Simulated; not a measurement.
# 1T-CrTe2 bilayer (AB) in a perpendicular field, part 4 of 4

What dipole does a perpendicular field induce in the 1T-CrTe2 bilayer (AB)? A positive field points along +c.

Plane-wave DFT, PBE+U-D3(BJ), built-in PAW.

So far. Step 5 (Atoms held, field -0.03 V/Å): The dipole is -0.0251 e·Å. Step 6 (Single point, field 0.15 V/Å): The dipole is 0.126 e·Å.

In doubt: warnings of the run leave room for a lower electronic state, so energies may not be the lowest and differences between runs may mislead.

## (8) Atoms held, field -0.25 V/Å

input.yaml

```yaml
crystal:
  lattice:
    - [3.6513211179, 0.0, 0.0]
    - [-1.8256605589, 3.1621368454, 0.0]
    - [0.0, 0.0, 28.4891542599]
  atoms:
    - { symbol: Te, position: [0.6666666667, 0.3333333333, 0.3159096938], spin: -0.28 }
    - { symbol: Cr, position: [0.0, 0.0, 0.3797520662], spin: 3.58 }
    - { symbol: Te, position: [0.3333333333, 0.6666666667, 0.4426613618], spin: -0.29 }
    - { symbol: Te, position: [0.0, 0.0, 0.5573386382], spin: -0.29 }
    - { symbol: Cr, position: [0.3333333333, 0.6666666667, 0.6202479338], spin: 3.58 }
    - { symbol: Te, position: [0.6666666667, 0.3333333333, 0.6840903062], spin: -0.28 }
magnetization:
  spin_polarized: true
kpoints:
  mp_grid: { grid: [18, 18, 1] }
  band_path:
    path: [[0, 0, 0], [0.5, 0, 0], [0.33333333, 0.33333333, 0], [0, 0, 0]]
    npoints: 16
hamiltonian:
  xc: pbe
  dispersion: d3bj
  hubbard: { sites: [{ species: Cr, l: d, u_eff: 4.0 }] }
scf:
  occupations: { method: fermi_dirac, width: 0.02585 }
  convergence: { dr2_threshold: 1.0e-10 }
efield:
  axis: 3
  dipole_correction: true
  ramp_position: 0.9677
  ramp_width: 0.0646
  amplitude: -0.25
output:
  dos: { projected: true, e_range: [-6, 5] }
  bader: true
  write_potential: true
  write_density: true
  volumetric_format: npy
  elf: true
```

Launch:

```sh
> dft run input.yaml --threads 4 --pin off --max-ram 12288MiB --backend cpu --events-out ev --progress --plain --runs-dir out
```

Numbers of over 12 decimals in the logs are rounded to 6 here.

The log of the run:

```text
Te: projections on atomic orbitals take those of the free atom [Kr] 4d10 5s2 5p4, of charge +0.00 (hamiltonian.pseudopotentials.projection_atoms); the dataset's partial waves leave at most 7.8e-6 of an orbital's norm unspanned inside its sphere
Cr: projections on atomic orbitals take those of the free atom [Ne] 3s2 3p6 3d5 4s1, of charge +0.00 (hamiltonian.pseudopotentials.projection_atoms); the dataset's partial waves leave at most 7.0e-7 of an orbital's norm unspanned inside its sphere
Engine: dft, aarch64-unknown-linux-gnu
Pseudopotentials: kind: paw
Pseudopotential: Te, paw, valence charge 16, recommended cutoff 420 eV (normal), Te.paw
Pseudopotential: Cr, paw, valence charge 14, recommended cutoff 420 eV (normal), Cr.paw
Functional definition: PBE
  parameter kappa = 0.804
  parameter beta = 0.066725
  exchange = pbe_x(kappa = kappa, mu = beta*pi^2/3)
  correlation = pbe_c(beta = beta)
Crystal: 6 atoms, lattice volume = 328.935 Å³
Basis set: ecut = 420 eV, 6311 PW (Γ)
Bands: 61, of which v1, the nominal top of the filled ones, is band 46 counted from 1 (45 counted from 0)
Symmetry: 6 space group operations
k-points: 37 of 324 (time reversal used)
Non-local potential: Te, projectors of the file, l = 0: 2, l = 1: 2, l = 2: 2, l = 3: 2
Non-local potential: Cr, projectors of the file, l = 0: 3, l = 1: 2, l = 2: 3, l = 3: 1
PAW form: soft (Blöchl's): semilocal exchange-correlation on the pseudo side does not see the compensation charge
PAW one-centre angular grid: Te, 590 points (default); XC on 64 Gauss nodes
PAW one-centre angular grid: Cr, 590 points (default); XC on 64 Gauss nodes
Initial density: superposition of atomic densities (neutral atoms: chi_scale 0, normalization atom, screened)
Starting moments: Σ|m| = 8.3 μB on 6 of 6 sites
Initial wavefunctions: pseudopotential atomic-orbital guess
Functional: x = pbe(κ = 0.804, μ = 0.219515), c = pbe(β = 0.066725)
SCF iter   1: F=—  HF=-34674.138596 eV  |F-HF|=—  |Δ(HF+E_count)|=         —  Δρ=4.15e-2 (↑4.15e-2 ↓1.65e-2)  dr2=8.69e0  dr2_m=1.38e0  M=5.568 μB ∫|m|=8.369 μB  β_m=0.30  ethr=3.10e-3  p=-0.210 e·Å  D=-1.16e-1 V/Å  ΔV_dip=3.29 eV  dr2_dipole=3.97e-5  V_vac-E_F(+/−)=3.77/7.00 eV  ⟨swp⟩=11.3  Hψ=21933  notcnv=0  defer=2
efield: sawtooth ramp at fractional position 0.9677 (set: `efield.ramp_position`, or a place that a band, a saddle search or an elastic batch's reference lends), width 0.0646; the density the first Hamiltonian is built on has a dipole p = -0.210 e·Å; the dipole correction subtracts the counter field D = -1.16e-1 V/Å, which shifts the + side's vacuum level by +3.29 eV against the − side's; the planar-averaged density in the ramp window peaks in size at 1.7e-5 e/Å³
preconditioner: auto → none  [metal: Δε(μ)=0.017 eV  Ē_g=8.718 eV  σ=0.026 eV  W_gap=0.16  n_scr=74 (ndim 8)  ℏωp=12.3 eV  f_vac=0.503  D(μ)=3.62/eV (n_scr^D=12)  sad-step TF]
[...]
SCF iter   7: F=—  HF=-34674.370926 eV  |F-HF|=—  |Δ(HF+E_count)|=   1.49e-1  Δρ=4.03e-3 (↑3.33e-3 ↓4.03e-3)  dr2=3.66e0  dr2_m=8.90e-3  M=5.924 μB ∫|m|=9.662 μB  β_m=1.20  ethr=5.64e-4  p=-0.336 e·Å  D=-1.85e-1 V/Å  ΔV_dip=5.27 eV  dr2_dipole=7.89e-1  V_vac-E_F(+/−)=5.93/7.21 eV  ⟨swp⟩=6.8  Hψ=10442  notcnv=0  defer=489  κ⁻¹=3.9e-5(r=3)
SCF iter   8: F=—  HF=-34674.227134 eV  |F-HF|=—  |Δ(HF+E_count)|=   1.44e-1  Δρ=2.02e-3 (↑1.88e-3 ↓2.02e-3)  dr2=8.62e-2  dr2_m=1.86e-3  M=5.943 μB ∫|m|=9.649 μB  β_m=1.20  ethr=5.64e-4  p=-0.334 e·Å  D=-1.84e-1 V/Å  ΔV_dip=5.23 eV  dr2_dipole=6.67e-2  V_vac-E_F(+/−)=5.34/6.65 eV  ⟨swp⟩=4.3  Hψ=6808  notcnv=0  defer=506  κ⁻¹=1.5e-6(r=4)
SCF iter   9: F=—  HF=-34674.237153 eV  |F-HF|=—  |Δ(HF+E_count)|=   1.00e-2  Δρ=2.01e-3 (↑2.01e-3 ↓1.65e-3)  dr2=1.04e-1  dr2_m=1.89e-3  M=5.945 μB ∫|m|=9.676 μB  β_m=1.20  ethr=9.37e-5  p=-0.313 e·Å  D=-1.72e-1 V/Å  ΔV_dip=4.90 eV  dr2_dipole=4.00e-2  V_vac-E_F(+/−)=5.11/6.74 eV  ⟨swp⟩=3.8  Hψ=6247  notcnv=0  defer=517  κ⁻¹=3.7e-7(r=5)
[...]
SCF iter  25: F=—  HF=-34674.251444 eV  |F-HF|=—  |Δ(HF+E_count)|=   5.68e-8  Δρ=3.72e-7 (↑3.61e-7 ↓3.72e-7)  dr2=5.88e-9  dr2_m=1.19e-11  M=5.950 μB ∫|m|=9.630 μB  β_m=1.20  ethr=9.77e-12  p=-0.210 e·Å  D=-1.15e-1 V/Å  ΔV_dip=3.28 eV  dr2_dipole=4.22e-9  V_vac-E_F(+/−)=3.44/6.67 eV  ⟨swp⟩=2.3  Hψ=5632  notcnv=0  defer=466  κ⁻¹=4.4e-5(r=8)
SCF iter  26: F=—  HF=-34674.251444 eV  |F-HF|=—  |Δ(HF+E_count)|=   3.35e-8  Δρ=3.74e-7 (↑3.74e-7 ↓2.14e-7)  dr2=1.81e-9  dr2_m=6.35e-11  M=5.950 μB ∫|m|=9.630 μB  β_m=1.20  ethr=6.39e-12  p=-0.210 e·Å  D=-1.15e-1 V/Å  ΔV_dip=3.28 eV  dr2_dipole=1.29e-10  V_vac-E_F(+/−)=3.44/6.67 eV  ⟨swp⟩=2.0  Hψ=4727  notcnv=0  defer=466  κ⁻¹=1.1e-4(r=8)
SCF iter  27: F=—  HF=-34674.251444 eV  |F-HF|=—  |Δ(HF+E_count)|=   1.13e-8  Δρ=1.27e-7 (↑1.27e-7 ↓1.14e-7)  dr2=3.05e-10  dr2_m=4.46e-12  M=5.950 μB ∫|m|=9.630 μB  β_m=1.20  ethr=1.97e-12  p=-0.210 e·Å  D=-1.15e-1 V/Å  ΔV_dip=3.28 eV  dr2_dipole=8.11e-12  V_vac-E_F(+/−)=3.44/6.67 eV  ⟨swp⟩=2.1  Hψ=4903  notcnv=0  defer=466  κ⁻¹=2.0e-5(r=8)
SCF iter  28: F=—  HF=-34674.251444 eV  |F-HF|=—  |Δ(HF+E_count)|=   1.98e-9  Δρ=1.19e-7 (↑1.08e-7 ↓1.19e-7)  dr2=2.90e-9  dr2_m=1.15e-12  M=5.950 μB ∫|m|=9.630 μB  β_m=1.20  ethr=1.00e-12  p=-0.210 e·Å  D=-1.15e-1 V/Å  ΔV_dip=3.29 eV  dr2_dipole=3.59e-10  V_vac-E_F(+/−)=3.44/6.67 eV  ⟨swp⟩=1.9  Hψ=4569  notcnv=0  defer=466  κ⁻¹=1.9e-5(r=8)
SCF iter  29: F=-34674.251444 eV  HF=-34674.251444 eV  |F-HF|=2.84e-10  |Δ(HF+E_count)|=  5.46e-10  Δρ=6.71e-8 (↑6.71e-8 ↓4.75e-8)  dr2=6.06e-11  dr2_m=1.97e-12  M=5.950 μB ∫|m|=9.630 μB  ethr=1.00e-12  p=-0.210 e·Å  D=-1.15e-1 V/Å  ΔV_dip=3.29 eV  dr2_dipole=8.42e-12  V_vac-E_F(+/−)=3.44/6.67 eV  ⟨swp⟩=16.8  Hψ=23722  notcnv=0
SCF 1 converged in 29 iterations: F = -34674.251444 eV  dr2 = 6.06e-11
[...]
Symmetry: 2 space group operations
k-points: 91 of 324 (time reversal used)
[...]
Starting moments: Σ|m| = 8.3 μB on 6 of 6 sites; this step starts from the density that it was given
[...]
efield: sawtooth ramp at fractional position 0.9677 (kept from the solve that this one continues, or follows in the run), width 0.0646; the density the first Hamiltonian is built on has a dipole p = -0.210 e·Å; the dipole correction subtracts the counter field D = -1.15e-1 V/Å, which shifts the + side's vacuum level by +3.29 eV against the − side's; the planar-averaged density in the ramp window peaks in size at 1.3e-5 e/Å³
[...]
```

It took 10 min on 4 threads of Arm Neoverse V2, shared host; peak memory 6.9 GiB.

The run was cut off at the time limit after its SCF cycle had converged; no result of it is taken.

## (9) Response, atoms held

This step: plane-wave DFT, PBE+U-D3(BJ), built-in PAW; response to a field along the normal, atoms held.

The dipoles give the slope, and the difference of two potentials shows where the field is screened.

This step gave:

| Item | Value |
| --- | --- |
| equivalent conductor thickness p/(ε₀AE) | 13.14 Å |
| distance between the outer atoms | 10.49 Å |

Table of dipole of the cell by applied field:

| applied field (V/Å) | dipole of the cell (e·Å) |
| --- | --- |
| -0.0300 | -0.0251 |
| 0.0000 | 2.1e-7 |
| 0.0300 | 0.0251 |
| 0.1500 | 0.126 |

The total moment stays at 5.95 μB for applied field from -0.03 to 0.15 V/Å.

Local field over the applied field, running mean. From the potentials at -0.03 and 0.03 V/Å; running mean over 2.5 Å. The local field over applied field by z:

```
z (Å)  local field over applied field
  4.5                           0.997
  5.0                           0.992
  5.5                           0.977
  6.0                           0.941
  6.5                           0.862
  7.0                           0.729
  7.5                           0.562
  8.0                           0.387
  8.5                           0.219
  9.0                          0.0892
  9.5                          0.0253
 10.0                         0.00341
 10.5                        -0.00122
 11.0                         0.00472
 11.5                          0.0134
 12.0                          0.0119
 12.5                         0.00765
 13.0                         0.00799
 13.5                          0.0116
 14.0                          0.0137
 14.5                          0.0137
 15.0                          0.0116
 15.5                         0.00792
 16.0                         0.00769
 16.5                          0.0119
 17.0                          0.0133
 17.5                         0.00450
 18.0                        -0.00120
 18.5                         0.00368
 19.0                          0.0262
 19.5                          0.0914
 20.0                           0.222
 20.5                           0.390
 21.0                           0.566
 21.5                           0.732
 22.0                           0.864
 22.5                           0.942
 23.0                           0.978
 23.5                           0.992
 24.0                           0.997
```

Electrons, planar mean, per unit field. Table of induced electron density by z:

| z (Å) | induced electron density (e/Å³ per V/Å) |
| --- | --- |
| 4.5 | 1.2e-5 |
| 5.0 | 3.7e-5 |
| 5.5 | 1.1e-4 |
| 6.0 | 2.9e-4 |
| 6.5 | 7.4e-4 |
| 7.0 | 0.00170 |
| 7.5 | 0.00303 |
| 8.0 | 0.00298 |
| 8.5 | 0.00113 |
| 9.0 | 9.1e-4 |
| 9.5 | 7.2e-4 |
| 10.0 | -3.3e-4 |
| 10.5 | -6.1e-4 |
| 11.0 | -6.4e-5 |
| 11.5 | 2.3e-4 |
| 12.0 | 1.3e-4 |
| 12.5 | 5.9e-5 |
| 13.0 | -3.9e-5 |
| 13.5 | -2.2e-4 |
| 14.0 | -1.3e-4 |
| 14.5 | 1.3e-4 |
| 15.0 | 2.2e-4 |
| 15.5 | 3.6e-5 |
| 16.0 | -6.1e-5 |
| 16.5 | -1.3e-4 |
| 17.0 | -2.3e-4 |
| 17.5 | 6.5e-5 |
| 18.0 | 6.3e-4 |
| 18.5 | 3.0e-4 |
| 19.0 | -7.2e-4 |
| 19.5 | -9.2e-4 |
| 20.0 | -0.00114 |
| 20.5 | -0.00301 |
| 21.0 | -0.00301 |
| 21.5 | -0.00167 |
| 22.0 | -7.3e-4 |
| 22.5 | -2.9e-4 |
| 23.0 | -1.0e-4 |
| 23.5 | -3.7e-5 |
| 24.0 | -1.2e-5 |

By hand: between -0.03 and 0.03 V/Å the dipole changes by 0.05029 e·Å, a slope of 0.8382 e·Å²/V. A perfect conductor of thickness t has p = ε₀AEt, so t = 180.95 × 0.8382 / 11.546 = 13.14 Å (e/ε₀ = 180.95 V·Å, A in Å²).

The induced dipole is that of a conductor 13.14 Å thick.

## (10) What came out

```yaml
gap_without_field: none
work_function_upper_face: 5.12 eV
equivalent_conductor_thickness_atoms_held: 13.1 Å
```

What this shows: The induced dipole equals that of a perfect conductor 13.14 Å thick, while the outer atoms lie 10.49 Å apart. There is no gap over 0.03 eV, with or without the field. The program found another magnetic order that lies lower in at least one run, so the order shown is not the ground state. Spin-orbit coupling is left out, which matters for the bands of elements this heavy. The program flags that a lower electronic or magnetic state may exist in some of these runs, so differences between them are in doubt.

[Logs are printed without paths, hosts, clocks, repeated set-up lines and the standing remarks that a program may print on its own settings, such as how far it seeks lower states.]

[Hosts, paths, dates, database ids (printed as entryN), source tags and the programs' standing remarks are cut or masked in the printed files.]

[Maps of the electrostatic potential energy from the program leave out the sawtooth potential of an applied field or a dipole correction, so their vacuum need not be flat; planar profiles and work functions include it.]
